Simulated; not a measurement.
# Simulated STM of Ag(110)-(1x2)-Sb surface alloy, part 3 of 3

Aim: Tersoff-Hamann images and vacuum spectra of Ag(110)-(1x2)-Sb surface alloy.

Plane-wave DFT, LDA, built-in PAW (the session's first sound run).

So far, work function, upper face (eV): step 2 (relaxing the slab) 4.58; step 3 (images and spectra) 4.53.

## Step 4: A changed input

Level of this step: plane-wave DFT, LDA, built-in PAW; Tersoff-Hamann images.

A run with a changed input: it repeats the earlier run that gave the images with kpoints.mp_grid.grid from [8, 20, 1] to [2, 5, 1]; its output block differs too.

input.yaml

```yaml
crystal:
  lattice:
    - [8.18, 0.0, 0.0]
    - [0.0, 2.8920667351, 0.0]
    - [0.0, 0.0, 23.0841334701]
  atoms:
    - { symbol: Ag, position: [0.0, 0.0, 0.3682182834] }
    - { symbol: Ag, position: [0.5, 0.0, 0.3682182834] }
    - { symbol: Ag, position: [0.25, 0.5, 0.4308601568] }
    - { symbol: Ag, position: [0.75, 0.5, 0.4308601568] }
    - { symbol: Ag, position: [0.0, 0.0, 0.4876616282] }
    - { symbol: Ag, position: [0.5, 0.0, 0.4896658081] }
    - { symbol: Ag, position: [0.2480796295, 0.5, 0.5517699538] }
    - { symbol: Ag, position: [0.7519203705, 0.5, 0.5517699538] }
    - { symbol: Ag, position: [0.0, 0.0, 0.6052416353] }
    - { symbol: Sb, position: [0.5, 0.0, 0.6139603101] }
kpoints:
  mp_grid: { grid: [2, 5, 1] }
hamiltonian:
  xc: lda
scf:
  occupations: { method: fermi_dirac, width: 0.05 }
  convergence: { dr2_threshold: 1.0e-09 }
  n_extra_bands: 22
efield:
  axis: 3
  dipole_correction: true
  ramp_position: 0.97
  ramp_width: 0.06
output:
  band_densities: [{ e_range: [-1.0, 0] }, { e_range: [0, 1.0] }]
  write_potential: true
  write_density: true
  volumetric_format: npy
```

The run is started by

```
$ dft run input.yaml --threads 4 --pin off --max-ram 6144MiB --backend cpu --events-out ev --progress --plain --runs-dir out
```

Numbers of over 12 decimals in the logs are rounded to 6 here.

Log:

```text
[...]
Crystal: 10 atoms, lattice volume = 546.104 Å³
Basis set: ecut = 420 eV, 10683 PW (Γ)
Bands: 115, of which v1, the nominal top of the filled ones, is band 93 counted from 1 (92 counted from 0)
Symmetry: 4 space group operations
[...]
k-points: 6 of 10
[...]
SCF iter   1: F=—  HF=-73455.964385 eV  |F-HF|=—  |Δ(HF+E_count)|=         —  Δρ=7.22e-3  dr2=3.78e-1  ethr=1.77e-3  p=-0.009 e·Å  D=-2.85e-3 V/Å  ΔV_dip=0.07 eV  dr2_dipole=3.46e-2  V_vac-E_F(+/−)=4.70/4.63 eV  ⟨swp⟩=8.2  Hψ=2990  notcnv=0  defer=41
[...]
SCF iter  13: F=-73455.885716 eV  HF=-73455.885716 eV  |F-HF|=3.20e-10  |Δ(HF+E_count)|=  7.71e-10  Δρ=1.50e-7  dr2=2.29e-10  ethr=1.00e-12  p=0.025 e·Å  D=8.31e-3 V/Å  ΔV_dip=-0.19 eV  dr2_dipole=6.88e-12  V_vac-E_F(+/−)=4.59/4.78 eV  ⟨swp⟩=16.8  Hψ=2955  notcnv=0
SCF 1 converged in 13 iterations: F = -73455.885716 eV  dr2 = 2.29e-10
[...]
SCF converged after 13 iterations
Free energy (F): -73455.885716 eV
[...]
Internal energy: -73455.851098 eV  (E = F + TS)
E sigma→0 (E₀):  -73455.868407 eV
Entropy (-TS):   -0.034619 eV (-3.462 meV/atom)
Fermi energy:    2.156200 eV
Dipole field:    D = 0.008310 V/Å  (p = 0.025079 e·Å, saw-weighted, corrected)
Work function:   Φ+ = 4.5888 eV   Φ− = 4.7806 eV
[...]
--- Band table (eV; the first three rows and the last of 6) ---
  k-point 0: bands = [... 89 lower, -0.5370, -0.4276, -0.0440, 0.0393, 1.3288, 2.0253, 3.0410, 3.7182, ... 18 higher]
  k-point 1: bands = [... 89 lower, -0.1594, 0.0491, 1.1233, 1.1984, 1.9912, 3.3974, 3.6681, 4.2286, ... 18 higher]
  k-point 2: bands = [... 89 lower, 1.1584, 1.2879, 1.8495, 3.2496, 3.3123, 3.5379, 4.4125, 5.4691, ... 18 higher]
  k-point 5: bands = [... 89 lower, 0.6101, 1.5850, 2.1272, 3.2574, 4.1206, 4.2459, 4.4308, 5.0558, ... 18 higher]
--- Band densities, each state counted as filled ---
  window                                       electrons  max residual (eV)  cut levels
  e_range: [-1, 0]                              4.200000             2.6e-6           0
  e_range: [0, 1]                               1.600000             3.2e-4           0
```

Elapsed: 16 s, on 4 threads of Arm Neoverse V2, shared host; peak memory 1.5 GiB.

```tsv
quantity	this run	earlier run	difference
work function, upper face (eV)	4.589	4.528	0.060
work function, lower face (eV)	4.781	4.640	0.14
dipole along the normal (e·Å)	0.02508	0.01459	0.010
decay constant at -1 V (Å⁻¹)	1.311	1.257	0.055
corrugation at -1 V, setpoint from 3 Å (Å)	0.8829	0.8740	0.0089
decay constant at +1 V (Å⁻¹)	1.035	1.081	-0.046
corrugation at +1 V, setpoint from 3 Å (Å)	0.4193	0.5348	-0.12
```

What moves beyond 0.01 in its unit (for the dipole 0.5 % and 5e-5 e·Å, for corrugations under 0.1 Å a tenth of their size): dipole along the normal (+0.0105 e·Å), work function, lower face (+0.141 eV), corrugation at +1 V, setpoint from 3 Å (-0.116 Å), work function, upper face (+0.0604 eV) and decay constant at -1 V (+0.0546 Å⁻¹), among others.

The change shows in the results, which are not taken further.

## Step 5: The same run with other settings

This step: plane-wave DFT, LDA, built-in PAW; Tersoff-Hamann images, but for the change named below.

An input spoilt on purpose, to show how the run answers: it repeats the earlier run that gave the images with hamiltonian.xc from lda to scan0x, and scf.max_iter set to 60; its output block differs too.

input.yaml, as its differences from that of step 4:

```diff
@@ -17,5 +17,5 @@
 kpoints:
-  mp_grid: { grid: [2, 5, 1] }
+  mp_grid: { grid: [8, 20, 1] }
 hamiltonian:
-  xc: lda
+  xc: scan0x
 scf:
@@ -24,2 +24,3 @@
   n_extra_bands: 22
+  max_iter: 60
 efield:
```

Log:

```text
Error: YAML parse error: error: line 20 column 7: hamiltonian.xc: unknown variant `scan0x`, expected one of `lda`, `lda-pw`, `pw92`, `pbe`, `pbesol`, `rpbe`, `revpbe`, `blyp`, `pbe0`, `revpbe0`, `b3lyp`, `b3lyp5`, `hse06`, `wpbeh`, `hiss`, `lc_wpbe`, `cam_b3lyp`, `hf`, `r2scan`, `r2scanh`, `r2scan0`, `r2scan50`
  --> <input>:20:7
   |
18 |   mp_grid: { grid: [8, 20, 1] }
19 | hamiltonian:
20 |   xc: scan0x
   |       ^ hamiltonian.xc: unknown variant `scan0x`, expected one of `lda`, `lda-pw`, `pw92`, `pbe`, `pbesol`, `rpbe`, `revpbe`, `blyp`, `pbe0`, `revpbe0`, `b3lyp`, `b3lyp5`, `hse06`, `wpbeh`, `hiss`, `lc_wpbe`, `cam_b3lyp`, `hf`, `r2scan`, `r2scanh`, `r2scan0`, `r2scan50`
21 | scf:
22 |   occupations: { method: fermi_dirac, width: 0.05 }
   |
```

Wall time 0.02 s (4 threads); peak memory 0.021 GiB.

The input was rejected at the start.

The program's message: “Error: YAML parse error: error: line 20 column 7: hamiltonian.xc: unknown variant `scan0x`, expected one of `lda`, `lda-pw`, `pw92`, `pbe`, `pbesol`, `rpbe`, `revpbe`, `blyp`, `pbe0`, `revpbe0`, `b3ly …”

The fault put into the input: an unknown functional.

## Step 6: Outcome

| Property | Result |
| --- | --- |
| work function | 4.53 eV |
| filled states, sample bias -0.3 V, setpoint the mean density at 3 Å | corrugation 0.97 Å, highest over Sb |
| filled states, sample bias -0.3 V, setpoint the mean density at 4.5 Å | corrugation 0.63 Å, highest over Sb |
| filled states, sample bias -1 V, setpoint the mean density at 3 Å | corrugation 0.87 Å, highest over Sb |
| filled states, sample bias -1 V, setpoint the mean density at 4.5 Å | corrugation 0.56 Å, highest over Sb |
| filled states, sample bias -2 V, setpoint the mean density at 3 Å | corrugation 0.73 Å, highest over Sb |
| filled states, sample bias -2 V, setpoint the mean density at 4.5 Å | corrugation 0.46 Å, highest over Sb |
| empty states, sample bias +0.3 V, setpoint the mean density at 3 Å | corrugation 0.67 Å, highest over Sb |
| empty states, sample bias +0.3 V, setpoint the mean density at 4.5 Å | corrugation 0.42 Å, highest over Sb |
| empty states, sample bias +1 V, setpoint the mean density at 3 Å | corrugation 0.53 Å, highest over Sb |
| empty states, sample bias +1 V, setpoint the mean density at 4.5 Å | corrugation 0.19 Å, highest over Sb |
| empty states, sample bias +2 V, setpoint the mean density at 3 Å | corrugation 0.60 Å, highest over Ag |
| empty states, sample bias +2 V, setpoint the mean density at 4.5 Å | corrugation 0.45 Å, highest over Ag |

In words: The bright spots lie over Sb in the filled states and over Sb or, by bias and height, over Ag in the empty states, with corrugations from 0.19 to 0.97 Å. Between 3 and 5 Å the density falls as exp(−2κz) with κ from 1.01 to 1.28 Å⁻¹, so the current drops by a factor of 7.5 to 13 per ångström. The Tersoff-Hamann model takes an s-wave tip and leaves out forces between tip and sample. The in-plane cell was held at the value typed in, not relaxed. Spin-orbit coupling is left out, which matters for the bands of elements this heavy.

[Logs are printed without paths, hosts, clocks, repeated set-up lines and the standing remarks that a program may print on its own settings, such as how far it seeks lower states.]

[Hosts, paths, dates, database ids (printed as entryN), source tags and the programs' standing remarks are cut or masked in the printed files.]
